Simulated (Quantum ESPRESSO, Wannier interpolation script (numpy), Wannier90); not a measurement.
# 2H CrF2 monolayer: anomalous Hall and Nernst conductivities from Wannier functions, part 2 of 3

How large a transverse current does the Berry curvature of 2H CrF2 monolayer drive, and how does it follow the filling?

Quantum ESPRESSO and Wannier90; PBE, plane waves, spinors with spin–orbit coupling; Wannier interpolation.

So far. Step 3 (Relaxation): Over 9 geometries the lattice constant goes from 2.739 to 3.022 Å and the thickness between the outer atoms from 2.61 to 2.42 Å; the total force ends at 0.004 eV/Å. Step 4 (Self-consistent run): The run ends ferromagnetic, in the typed pattern.

### Step 8. Wannier90

Level of this step: PBE plane-wave DFT on spinors with spin-orbit coupling, PseudoDojo norm-conserving fully relativistic potentials; Wannier functions (Wannier90).

The subspace is chosen for smoothness across the zone with the frozen states kept; with no localisation steps the functions are the projections of the trial orbitals on that subspace.

w.win

```
num_wann = 28
num_bands = 94
exclude_bands = 1-8
dis_win_max = 24.87
dis_froz_max = 1.33
dis_num_iter = 40
dis_conv_tol = 1e-7
dis_mix_ratio = 0.8
num_iter = 0
conv_tol = 1e-6
conv_window = 4
num_print_cycles = 50
guiding_centres = true
spinors = true
spn_formatted = true
write_u_matrices = true
begin projections
f=0.000000,0.000000,0.500000:s;d
f=0.333333,0.666667,0.577936:s;p
f=0.333333,0.666667,0.422064:s;p
end projections
begin unit_cell_cart
ang
 3.02169581 0.00000000 0.00000000
 -1.51084791 2.61686533 0.00000000
 0.00000000 0.00000000 15.54000000
end unit_cell_cart
begin atoms_frac
Cr 0.00000000 0.00000000 0.50000000
F 0.33333333 0.66666667 0.57793633
F 0.33333333 0.66666667 0.42206367
end atoms_frac
mp_grid = 5 5 1
begin kpoints
 0.0000000000 0.0000000000 0.0000000000
 0.0000000000 0.2000000000 0.0000000000
 0.0000000000 0.4000000000 0.0000000000
 ... (the rest of the uniform mesh)
end kpoints
```

Run with:

```sh
$ OMP_NUM_THREADS=1 mpirun -n 4 wannier90.x w > wannier90.out
```

The log of the run:

```text
[excerpt: banners, tables of k-points and intermediate centres left out]
                                    SYSTEM
                                    ------
                              Lattice Vectors (Ang)
                    a_1     3.021696   0.000000   0.000000
                    a_2    -1.510848   2.616865   0.000000
                    a_3     0.000000   0.000000  15.540000
                   Unit Cell Volume:     122.88055  (Ang^3)
                        Reciprocal-Space Vectors (Ang^-1)
                    b_1     2.079357   1.200518  -0.000000
                    b_2     0.000000   2.401035   0.000000
                    b_3     0.000000  -0.000000   0.404323
 *----------------------------------------------------------------------------*
 |   Site       Fractional Coordinate          Cartesian Coordinate (Ang)     |
 +----------------------------------------------------------------------------+
 | cr   1   0.00000   0.00000   0.50000   |    0.00000   0.00000   7.77000    |
 | f    1   0.33333   0.66667   0.57794   |   -0.00000   1.74458   8.98113    |
 | f    2   0.33333   0.66667   0.42206   |   -0.00000   1.74458   6.55887    |
 *----------------------------------------------------------------------------*
                                ------------
[... cut ...]
  WF centre and spread   10  ( -0.000002, -0.109765,  7.770000 )     0.80858192
  WF centre and spread   11  (  0.000000,  0.050289,  7.770000 )     0.67976721
  WF centre and spread   12  ( -0.000000,  0.109591,  7.770000 )     0.80863041
  WF centre and spread   13  ( -0.000013,  1.744585,  8.968025 )     0.42234679
  WF centre and spread   14  ( -0.000013,  1.744585,  8.965497 )     0.42438145
  WF centre and spread   15  ( -0.000000,  1.744577,  8.956749 )     0.55955754
  WF centre and spread   16  ( -0.000001,  1.744577,  8.947208 )     0.56853847
  WF centre and spread   17  (  0.000012,  1.748134,  8.955239 )     0.54323600
  WF centre and spread   18  (  0.000012,  1.749998,  8.958539 )     0.53552089
  WF centre and spread   19  ( -0.000000,  1.740957,  8.955239 )     0.54323581
  WF centre and spread   20  ( -0.000000,  1.739066,  8.958540 )     0.53552021
  WF centre and spread   21  ( -0.000013,  1.744585,  6.571975 )     0.42234679
  WF centre and spread   22  ( -0.000013,  1.744585,  6.574503 )     0.42438145
  WF centre and spread   23  ( -0.000000,  1.744577,  6.583251 )     0.55955754
  WF centre and spread   24  ( -0.000001,  1.744577,  6.592792 )     0.56853847
  WF centre and spread   25  (  0.000012,  1.748134,  6.584761 )     0.54323600
  WF centre and spread   26  (  0.000012,  1.749998,  6.581461 )     0.53552090
  WF centre and spread   27  ( -0.000000,  1.740957,  6.584761 )     0.54323581
  WF centre and spread   28  ( -0.000000,  1.739066,  6.581460 )     0.53552021
  Sum of centres and spreads ( -0.000081, 27.912574,217.560000 )    19.76320113
         Spreads (Ang^2)       Omega I      =    15.537061283
        ================       Omega D      =     0.025131347
                               Omega OD     =     4.201008572
    Final Spread (Ang^2)       Omega Total  =    19.763201201
 Writing checkpoint file w.chk... done
 *---------------------------------------------------------------------------*
 |                               PLOTTING                                    |
 *---------------------------------------------------------------------------*
 *===========================================================================*
 *===========================================================================*
 All done: wannier90 exiting
```

Wannier90's subspace iteration was stopped at its cap, which is common practice; the check of the interpolation is the first test of the model.

This step gave:

* gauge-invariant spread: 15.54 Å²
* diagonal spread: 0.02513 Å²
* off-diagonal spread: 4.201 Å²
* total spread: 19.76 Å²

### Step 9. Check of the interpolation

Before any sum the model is held against the path.

w.win

```
(the same file with)
geninterp = true
```

Run with:

```sh
$ OMP_NUM_THREADS=1 postw90.x w > geninterp.out
```

The log of the run:

```text
[excerpt: banners, tables of k-points and intermediate centres left out]
                                    SYSTEM
                                    ------
                              Lattice Vectors (Ang)
                    a_1     3.021696   0.000000   0.000000
                    a_2    -1.510848   2.616865   0.000000
                    a_3     0.000000   0.000000  15.540000
                   Unit Cell Volume:     122.88055  (Ang^3)
                        Reciprocal-Space Vectors (Ang^-1)
                    b_1     2.079357   1.200518  -0.000000
                    b_2     0.000000   2.401035   0.000000
                    b_3     0.000000  -0.000000   0.404323
 *----------------------------------------------------------------------------*
 |   Site       Fractional Coordinate          Cartesian Coordinate (Ang)     |
 +----------------------------------------------------------------------------+
 | cr   1   0.00000   0.00000   0.50000   |    0.00000   0.00000   7.77000    |
 | f    1   0.33333   0.66667   0.57794   |   -0.00000   1.74458   8.98113    |
 | f    2   0.33333   0.66667   0.42206   |   -0.00000   1.74458   6.55887    |
 *----------------------------------------------------------------------------*
 *-------------------------------- POSTW90 -----------------------------------*
 |  Number of Wannier Functions               :                28             |
 |  Number of electrons per state             :                 1             |
 |  Scissor shift applied to conduction bands :             0.000             |
 |  Number of valence bands                   :       not defined             |
 |  Fermi energy (eV)                         :             0.000             |
 |  Output verbosity (1=low, 5=high)          :                 1             |
[... cut ...]
 *----------------------------------------------------------------------------*
 *----------------------------------------------------------------------------*
 *------------------------Generic Band Interpolation--------------------------*
 |  Compute Properties at given k-points      :                 T             |
 |  Calculate band gradients                  :                 F             |
 |  Write data into a single file             :                 T             |
 *----------------------------------------------------------------------------*
 *---------------------------------- K-MESH ----------------------------------*
 +----------------------------------------------------------------------------+
 |                    Distance to Nearest-Neighbour Shells                    |
 |                    ------------------------------------                    |
 |          Shell             Distance (Ang^-1)          Multiplicity         |
 |          -----             -----------------          ------------         |
 +----------------------------------------------------------------------------+
 | The b-vectors are chosen automatically                                     |
 | The following shells are used:                       1,  2                 |
 +----------------------------------------------------------------------------+
 |                        Shell   # Nearest-Neighbours                        |
 |                        -----   --------------------                        |
 |                          1               2                                 |
 |                          2               6                                 |
 +----------------------------------------------------------------------------+
 | Completeness relation is fully satisfied [Eq. (B1), PRB 56, 12847 (1997)]  |
 +----------------------------------------------------------------------------+
 |                  b_k Vectors (Ang^-1) and Weights (Ang^2)                  |
 |                  ----------------------------------------                  |
 |            No.         b_k(x)      b_k(y)      b_k(z)        w_b           |
 |            ---        --------------------------------     --------        |
 +----------------------------------------------------------------------------+
 |                           b_k Directions (Ang^-1)                          |
 |                           -----------------------                          |
 |            No.           x           y           z                         |
 |            ---        --------------------------------                     |
 +----------------------------------------------------------------------------+
 Reading restart information from file w.chk :
 written on   at 01:38:27 ... done
 *---------------------------------------------------------------------------*
 |                      Generic Band Interpolation routines                  |
 *---------------------------------------------------------------------------*
 |                                All done.                                  |
 *---------------------------------------------------------------------------*
 *===========================================================================*
 *===========================================================================*
 All done: postw90 exiting
```

Wannier model against the run's bands. Electronic bands along the path, in eV, zero at the Fermi level; # counts the bands kept:

```tsv
point	#10	#11	#12	#13	#14	#15	#16	#17
Γ	-1.37	-0.62	-0.57	-0.20	-0.16	1.23	2.05	2.85
halfway	-1.90	-0.49	-0.44	-0.28	0.15	1.70	2.75	3.32
M	-1.93	-0.62	-0.29	-0.09	0.43	1.46	2.94	3.51
halfway	-1.93	-0.85	-0.12	-0.08	0.49	1.56	3.03	3.31
K	-1.85	-1.10	-0.06	0.01	0.54	1.74	3.12	3.14
halfway	-1.97	-0.49	-0.41	-0.26	0.23	1.63	2.80	3.37
Γ	-1.37	-0.62	-0.57	-0.20	-0.16	1.23	2.05	2.85
```

The same for DFT:

```tsv
point	#10	#11	#12	#13	#14	#15	#16	#17
Γ	-1.37	-0.62	-0.57	-0.20	-0.16	1.23	2.05	2.85
M	-1.96	-0.63	-0.28	-0.09	0.44	1.47	2.92	3.44
K	-1.83	-1.10	-0.06	0.02	0.54	1.70	3.04	3.11
Γ	-1.37	-0.62	-0.57	-0.20	-0.16	1.23	2.05	2.85
```

Read from the output:

| Property | Result |
| --- | --- |
| miss along the path near the Fermi energy, r.m.s. | 0.0132 eV |
| miss along the path near the Fermi energy, largest | 0.1659 eV |

### Step 10. Hall conductivity by postw90

postw90 sums the same curvature point by point at zero temperature, here on a coarse mesh as a check of size and sign.

w.win

```
(the same file with)
berry = true
berry_task = ahc
berry_kmesh = 60 60 1
berry_curv_adpt_kmesh = 3
berry_curv_adpt_kmesh_thresh = 100
fermi_energy_min = -2.6686
fermi_energy_max = -0.6686
fermi_energy_step = 0.1
```

Run with:

```sh
$ OMP_NUM_THREADS=1 mpirun -n 4 postw90.x w > ahc.out
```

The log of the run:

```text
[excerpt: banners, tables of k-points and intermediate centres left out]
                                    SYSTEM
                                    ------
                              Lattice Vectors (Ang)
                    a_1     3.021696   0.000000   0.000000
                    a_2    -1.510848   2.616865   0.000000
                    a_3     0.000000   0.000000  15.540000
                   Unit Cell Volume:     122.88055  (Ang^3)
                        Reciprocal-Space Vectors (Ang^-1)
                    b_1     2.079357   1.200518  -0.000000
                    b_2     0.000000   2.401035   0.000000
                    b_3     0.000000  -0.000000   0.404323
 *----------------------------------------------------------------------------*
 |   Site       Fractional Coordinate          Cartesian Coordinate (Ang)     |
 +----------------------------------------------------------------------------+
 | cr   1   0.00000   0.00000   0.50000   |    0.00000   0.00000   7.77000    |
 | f    1   0.33333   0.66667   0.57794   |   -0.00000   1.74458   8.98113    |
 | f    2   0.33333   0.66667   0.42206   |   -0.00000   1.74458   6.55887    |
 *----------------------------------------------------------------------------*
 *-------------------------------- POSTW90 -----------------------------------*
 |  Number of Wannier Functions               :                28             |
 |  Number of electrons per state             :                 1             |
 |  Scissor shift applied to conduction bands :             0.000             |
 |  Number of valence bands                   :       not defined             |
 |  Fermi energy     :      21 steps from   -2.669 to   -0.669 eV             |
 |  Output verbosity (1=low, 5=high)          :                 1             |
[... cut ...]
 ==========     0.0000    -0.0000   -64.3440
 Fermi energy (ev):   -1.6686
  Points triggering refinement:    0( 0.00%)
 AHC (S/cm)       x          y          z
 ==========     0.0000     0.0000   -32.9498
 Fermi energy (ev):   -1.5686
  Points triggering refinement:    0( 0.00%)
 AHC (S/cm)       x          y          z
 ==========     0.0000    -0.0000   -15.0166
 Fermi energy (ev):   -1.4686
  Points triggering refinement:    0( 0.00%)
 AHC (S/cm)       x          y          z
 ==========     0.0000    -0.0000   -10.7199
 Fermi energy (ev):   -1.3686
  Points triggering refinement:    0( 0.00%)
 AHC (S/cm)       x          y          z
 ==========     0.0000    -0.0000    -5.5971
 Fermi energy (ev):   -1.2686
  Points triggering refinement:    0( 0.00%)
 AHC (S/cm)       x          y          z
 ==========     0.0000    -0.0000    -2.4813
 Fermi energy (ev):   -1.1686
  Points triggering refinement:    0( 0.00%)
 AHC (S/cm)       x          y          z
 ==========     0.0000     0.0000     0.9275
 Fermi energy (ev):   -1.0686
  Points triggering refinement:    0( 0.00%)
 AHC (S/cm)       x          y          z
 ==========    -0.0000    -0.0000     0.0000
 Fermi energy (ev):   -0.9686
  Points triggering refinement:    0( 0.00%)
 AHC (S/cm)       x          y          z
 ==========    -0.0000    -0.0000     0.0000
 Fermi energy (ev):   -0.8686
  Points triggering refinement:    0( 0.00%)
 AHC (S/cm)       x          y          z
 ==========    -0.0000    -0.0000     0.0000
 Fermi energy (ev):   -0.7686
  Points triggering refinement:    0( 0.00%)
 AHC (S/cm)       x          y          z
 ==========    -0.0000    -0.0000     0.0000
 Fermi energy (ev):   -0.6686
  Points triggering refinement:    0( 0.00%)
 AHC (S/cm)       x          y          z
 ==========    -0.0000    -0.0000     0.0000
 *===========================================================================*
 *===========================================================================*
 All done: postw90 exiting
```

T = 0 K, mesh [60, 60, 1]. The anomalous Hall conductivity, xy by shift of the Fermi energy, zero at the Fermi energy typed for the model:

```tsv
shift of the Fermi energy (eV)	anomalous Hall conductivity, xy (e²/h)
-1.000	0.015
-0.900	0.006
-0.800	0.004
-0.700	0.001
-0.600	0.272
-0.500	-0.044
-0.400	0.135
-0.300	0.039
-0.200	-0.984
-0.100	-0.258
0.000	-0.132
0.100	-0.06
0.200	-0.043
0.300	-0.022
0.400	-0.01
0.500	0.004
0.600	0
0.700	0
0.800	0
0.900	0
1.000	0
```

The scan is centred on the Fermi energy typed for the model. At zero temperature and on this coarse mesh it is a rough check: at zero shift it gives -0.132 against -0.160 from the script's dense sum, whose Fermi energy is moved by -20 meV.

(Part 2 of 3 ends here.)

[Logs and program files are shortened in this print: banners, set-up blocks, solver, clock and traceback lines can be left out without a mark of their own.]

[Logs are printed without paths, hosts, clocks, repeated set-up lines and the standing remarks that a program may print on its own settings, such as how far it seeks lower states.]

[Hosts, paths, dates, database ids (printed as entryN), source tags and the programs' standing remarks are cut or masked in the printed files.]

[Where a cell is said to come from a database of computed structures, the database is the Materials Project.]

[Lattice constants of own cells that a recipe calls measured were typed without a cited source.]

[This study's Quantum ESPRESSO runs used version 7.5.]
